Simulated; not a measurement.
# How settings change the result for rutile SnO2, size series (48 atoms), part 2 of 2

Aim: see how far forces, energy, pressure and gap of rutile SnO2, size series (48 atoms) move when the settings change, and what each change costs. A setting counts as converged where the r.m.s. difference of forces stays under 1 % of the r.m.s. force.

Kohn-Sham DFT, PBE, PAW (set soft_2), plane waves.

So far. Step 5 (Functional BLYP): Forces differ from the reference by 33 meV/Å r.m.s., 30 % of their size; the pressure by +5.6 GPa and the gap by +0.036 eV. It took 44 s and 7 cycles; the reference's time can't be set against it, since the two runs asked for unlike analyses. Step 6 (Dispersion D3(BJ)): Forces differ from the reference by 2.4 meV/Å r.m.s., 2.1 % of their size; the pressure by -3.1 GPa.

## Step 8: What the reference run shows (continued)

ELF in the ab plane at fractional z = 0.000, with atoms of Sn and O within 0.2 Å of it. It is the smooth field of the valence electrons, not physical close to the nuclei.

Ten even steps from '0' (0.00) to '9' (0.84), each cell a mean:
```
002100013322000121000243210
222100269973212210004898522
111000489898311100017998962
000000488379610000026955983
000000268899610000014889983
013553125886200246421378851
048998411221002699962122200
169858830000003897686100000
159858950000112796797200001
225999830001222389996100112
012476410012101236752000121
002111000012000121100001210
002100013322000121000243210
222100269973212210004898522
111000489898311100017998962
000000488379610000026955983
000000268899610000014889983
013553125886200246421378851
048998411221002699962122200
169858830000003897686100000
159858950000112796797200001
225999830001222389996100112
012476410012101236752000121
002111000012000121100001210
```
Columns run along a (9.5 Å), rows up along b (9.5 Å). Atoms in or near the plane, at fractional coordinates: Sn at (0.00, 0.00), O at (0.15, 0.15), O at (0.35, 0.35), Sn at (0.00, 0.50), O at (0.15, 0.65), O at (0.35, 0.85), Sn at (0.50, 0.00), O at (0.65, 0.15), O at (0.85, 0.35), Sn at (0.50, 0.50), O at (0.65, 0.65), O at (0.85, 0.85).

Mean Löwdin charges: O -0.81, Sn +1.76 e (they miss 0.51 % of the electrons, so they add up to more than the cell's charge). The largest share in the top eV of filled states is O p (99 % of the projected weight), and in the lowest eV of empty states Sn s (65 % of the projected weight).

## Step 9: Structure statistics

These statistics describe the geometry on which the runs were made.

Density 7.00 g/cm³, 11.92 Å³ an atom.

g(r), total and by pair (bins of 0.2 Å):

| r (Å) | total | O-O | O-Sn | Sn-Sn |
| --- | --- | --- | --- | --- |
| 2.00 | 4.41 | 0.00 | 9.90 | 0.00 |
| 2.20 | 0.00 | 0.00 | 0.00 | 0.00 |
| 2.40 | 0.00 | 0.00 | 0.00 | 0.00 |
| 2.60 | 0.48 | 1.07 | 0.00 | 0.00 |
| 2.80 | 0.00 | 0.00 | 0.00 | 0.00 |
| 3.00 | 2.96 | 6.65 | 0.00 | 0.00 |
| 3.20 | 0.94 | 1.41 | 0.00 | 2.82 |
| 3.40 | 0.54 | 1.21 | 0.00 | 0.00 |
| 3.60 | 0.99 | 0.00 | 2.23 | 0.00 |
| 3.80 | 1.80 | 0.00 | 2.00 | 8.20 |
| 4.00 | 0.00 | 0.00 | 0.00 | 0.00 |
| 4.20 | 1.97 | 1.25 | 3.19 | 0.00 |
| 4.40 | 0.00 | 0.00 | 0.00 | 0.00 |
| 4.60 | 0.88 | 1.30 | 0.67 | 0.00 |
| 4.80 | 1.94 | 1.27 | 2.44 | 2.55 |
| 5.00 | 1.49 | 2.21 | 1.15 | 0.00 |
| 5.20 | 0.23 | 0.52 | 0.00 | 0.00 |
| 5.40 | 0.88 | 1.97 | 0.00 | 0.00 |
| 5.60 | 0.80 | 0.00 | 1.80 | 0.00 |
| 5.80 | 1.53 | 1.74 | 0.00 | 6.83 |
| 6.00 | 1.43 | 1.59 | 1.62 | 0.00 |
| 6.20 | 0.67 | 0.00 | 1.49 | 0.00 |
| 6.40 | 0.55 | 0.35 | 0.70 | 0.70 |
| 6.60 | 0.71 | 0.64 | 0.64 | 1.27 |
| 6.80 | 0.82 | 1.84 | 0.00 | 0.00 |
| 7.00 | 0.77 | 0.00 | 1.73 | 0.00 |
| 7.20 | 1.10 | 0.82 | 1.67 | 0.00 |
| 7.40 | 2.08 | 2.09 | 2.08 | 2.06 |

Bonds by pair of elements; cutoffs follow the first minimum of g(r), held within bounds set by covalent radii, and pairs that aren't listed don't count as bonded:

```csv
pair A-B,cutoff (Å),bonds,mean length (Å),spread (Å),shortest (Å),B about A,A about B
O-Sn,2.48,96,2.05,0.002,2.05,3,6
```

How many atoms have how many bonded neighbours:

| element | mean | 3 | 6 |
| --- | --- | --- | --- |
| O | 3 | 32 | 0 |
| Sn | 6 | 0 | 16 |

Bond angles, per cent of each kind in bins of 5°:

| angle (°) | O-Sn-O | Sn-O-Sn |
| --- | --- | --- |
| 75–80 | 13.3 | 0.0 |
| 80–85 | 0.0 | 0.0 |
| 85–90 | 10.0 | 0.0 |
| 90–95 | 43.3 | 0.0 |
| 95–100 | 0.0 | 0.0 |
| 100–105 | 13.3 | 33.3 |
| 105–110 | 0.0 | 0.0 |
| 110–115 | 0.0 | 0.0 |
| 115–120 | 0.0 | 0.0 |
| 120–125 | 0.0 | 0.0 |
| 125–130 | 0.0 | 66.7 |
| 130–135 | 0.0 | 0.0 |
| 135–140 | 0.0 | 0.0 |
| 140–145 | 0.0 | 0.0 |
| 145–150 | 0.0 | 0.0 |
| 150–155 | 0.0 | 0.0 |
| 155–160 | 0.0 | 0.0 |
| 160–165 | 0.0 | 0.0 |
| 165–170 | 0.0 | 0.0 |
| 170–175 | 0.0 | 0.0 |
| 175–180 | 20.0 | 0.0 |

Bond angles (no mean is given where the spread exceeds 20°):

```
  angle  count  mean (°)  spread (°)
 O-Sn-O    240         -           -
Sn-O-Sn     96       120        12.8
```

Rings of the network by King's shortest-path rule, up to 12 atoms, one path for each pair of neighbours; H, halogens, alkali and alkaline-earth atoms are left out, and the last column divides by all other atoms, bonded or not:

| ring size (atoms) | rings | per network atom |
| --- | --- | --- |
| 4 | 16 | 0.333 |
| 6 | 64 | 1.33 |
| 8 | 43 | 0.896 |

Counting bonds as in the table, all O atoms have 3 and all Sn atoms have 6 bonded neighbours. Rings of 6 atoms are the most common (52 % of those counted); sizes run from 4 to 8.

Local excerpt of 13 atoms (numbers count through the whole input) about O3, which bears the longest force; x, y, z are measured from there.

| atom | x | y | z | distance (Å) | bonds | Löwdin charge (e) | Fx | Fy | Fz (eV/Å) |
| --- | --- | --- | --- | --- | --- | --- | --- | --- | --- |
| O3 | 0.00 | 0.00 | 0.00 | 0.00 | 3 | -0.81 | -0.169 | -0.169 | 0.000 |
| Sn2 | 0.91 | 0.91 | 1.59 | 2.05 | 6 | 1.76 | 0.000 | 0.000 | 0.000 |
| Sn8 | 0.91 | 0.91 | -1.59 | 2.05 | 6 | 1.76 | 0.000 | 0.000 | 0.000 |
| Sn1 | -1.45 | -1.45 | 0.00 | 2.06 | 6 | 1.76 | 0.000 | 0.000 | 0.000 |
| O4 | 1.83 | 1.83 | 0.00 | 2.59 | 3 | -0.81 | 0.169 | 0.169 | 0.000 |
| O5 | -0.54 | 2.37 | 1.59 | 2.91 | 3 | -0.81 | 0.169 | -0.169 | 0.000 |
| O6 | 2.37 | -0.54 | 1.59 | 2.91 | 3 | -0.81 | -0.169 | 0.169 | 0.000 |
| O11 | -0.54 | 2.37 | -1.59 | 2.91 | 3 | -0.81 | 0.169 | -0.169 | 0.000 |
| O12 | 2.37 | -0.54 | -1.59 | 2.91 | 3 | -0.81 | -0.169 | 0.169 | 0.000 |
| O17 | -0.54 | -2.37 | 1.59 | 2.91 | 3 | -0.81 | 0.169 | -0.169 | 0.000 |
| O23 | -0.54 | -2.37 | -1.59 | 2.91 | 3 | -0.81 | 0.169 | -0.169 | 0.000 |
| O30 | -2.37 | -0.54 | 1.59 | 2.91 | 3 | -0.81 | -0.169 | 0.169 | 0.000 |
| O36 | -2.37 | -0.54 | -1.59 | 2.91 | 3 | -0.81 | -0.169 | 0.169 | 0.000 |

The column of bonds counts only the pairs O-Sn within 2.48 Å; other neighbours, such as metal atoms beside each other in a compound, aren't counted, and periodic images can show an atom twice.

## Step 10: What came out

```json
{
  "free energy per atom": "-2386.3001 eV/atom",
  "density": "7.001 g/cm³",
  "pressure": "10.96 GPa",
  "r.m.s. force component": "0.1124 eV/Å",
  "gap (highest filled to lowest empty level)": "1.279 eV",
  "wall time of the 5 DFT runs": "2.8 min"
}
```

In words: No finished run tests a higher cutoff or a denser k-mesh on its own, so convergence there is open. Of the numerical variants, Γ point alone (55 %) lies over 1 %. Among the changes of functional, dispersion, potentials or spin set against this reference, functional BLYP moves the forces most, by 33 meV/Å r.m.s. (30 %).

The highest filled and lowest empty levels differ by 1.28 eV on the run's k-points; the mesh holds the band edges only if they fold onto it, so the gap at this level can be narrower or closed, while semilocal functionals tend to narrow gaps against experiment. Counting bonds as in the table, all O atoms have 3 and all Sn atoms have 6 bonded neighbours.

**Limits.** The geometry was built by rule and isn't relaxed at this level: its force components are 0.11 eV/Å r.m.s. The pressure of 11 GPa shows the cell to be compressed for this functional. Charged cells carry a uniform neutralising background, with no correction for images.

Wall times in the study that this comes from, which may hold more runs than are used here (SnO2, 48 atoms, cutoff 420 eV):

| run | level | charge | k-mesh | hardware | wall time |
| --- | --- | --- | --- | --- | --- |
| SCF and DOS | PBE | 0 | 1×1×2 | 4 threads of Arm Neoverse N1, shared host | 28 s |
| SCF and DOS (altered settings) | PBE | 0 | 1×1×1 | 4 threads of Arm Neoverse N1, overloaded host | 16 s |
| SCF and DOS | PBE, spin-polarised | -1 | 1×1×2 | 4 threads of Arm Neoverse N1, shared host | 48 s |
| SCF and DOS | BLYP | 0 | 1×1×2 | 4 threads of Arm Neoverse N1, overloaded host | 44 s |
| SCF and DOS | PBE+D3(BJ) | 0 | 1×1×2 | 4 threads of Arm Neoverse N1, shared host | 30 s |

[Logs are printed without paths, hosts, clocks, repeated set-up lines and the standing remarks that a program may print on its own settings, such as how far it seeks lower states.]

[Hosts, paths, dates, database ids (printed as entryN), source tags and the programs' standing remarks are cut or masked in the printed files.]
